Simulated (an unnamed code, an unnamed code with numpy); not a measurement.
Entries from a set of simulations; values are calculated unless marked as measured.

```json
{"subject": "Carriers in BN (4H polytype, cell built by hand)", "lattice_ang": [[2.5473, 0.0, 0.0], [-1.2736, 2.206, 0.0], [0.0, 0.0, 8.3732]], "atoms": [["B", 0.6667, 0.3333, 0.9997], ["B", 1.0, 1.0, 0.2504], ["B", 0.3333, 0.6667, 0.4997], ["B", 0.0, 0.0, 0.7504], ["N", 0.6667, 0.3333, 0.1879], ["N", 0.0, 1.0, 0.437], ["N", 0.3333, 0.6667, 0.6879], ["N", 1.0, 0.0, 0.937]], "method": "DFT r2SCAN, scalar-relativistic, plane waves, PAW; PAW set soft_1", "program": "unnamed code and the unnamed code with numpy post-processing", "settings_of_one_run": "cutoff 600 eV, 9×9×4 k-mesh, fixed occupations, PAW set soft 1", "cost": "5 runs, 3.7 min in all on 4 threads of Intel Xeon at 2.50GHz (Skylake/Cascade Lake), shared host (the runs of this entry)", "notes": "Semilocal functionals usually give gaps that are too small, and light masses that are too light along with them. The cell was built by hand with ideal stacking and relaxed free-standing, without a substrate.", "results": {"gap": "6.070 eV, indirect", "valence_band_maximum": "Γ", "conduction_band_minimum": "M", "electron_masses_m": "0.351, 0.484, 0.77", "electron_valleys": "3", "hole_masses_along_100_from_the_top_branch_down_m": "1.45, 0.338", "hole_masses_along_001_from_the_top_branch_down_m": "1.24, 1.24", "seebeck_coefficient_at_300_k_n_type_1e19_cm_minus3_x_y_z": "-307, -307, -300 µV/K", "seebeck_coefficient_at_300_k_p_type_1e19_cm_minus3_x_y_z": "352, 352, 349 µV/K"}}
```

[Launcher and loader lines and one remark on files are left out of these logs.]

[Logs are printed without paths, hosts, clocks, repeated set-up lines and the standing remarks that a program may print on its own settings, such as how far it seeks lower states.]

[Hosts, paths, dates, database ids (printed as entryN), source tags and the programs' standing remarks are cut or masked in the printed files.]
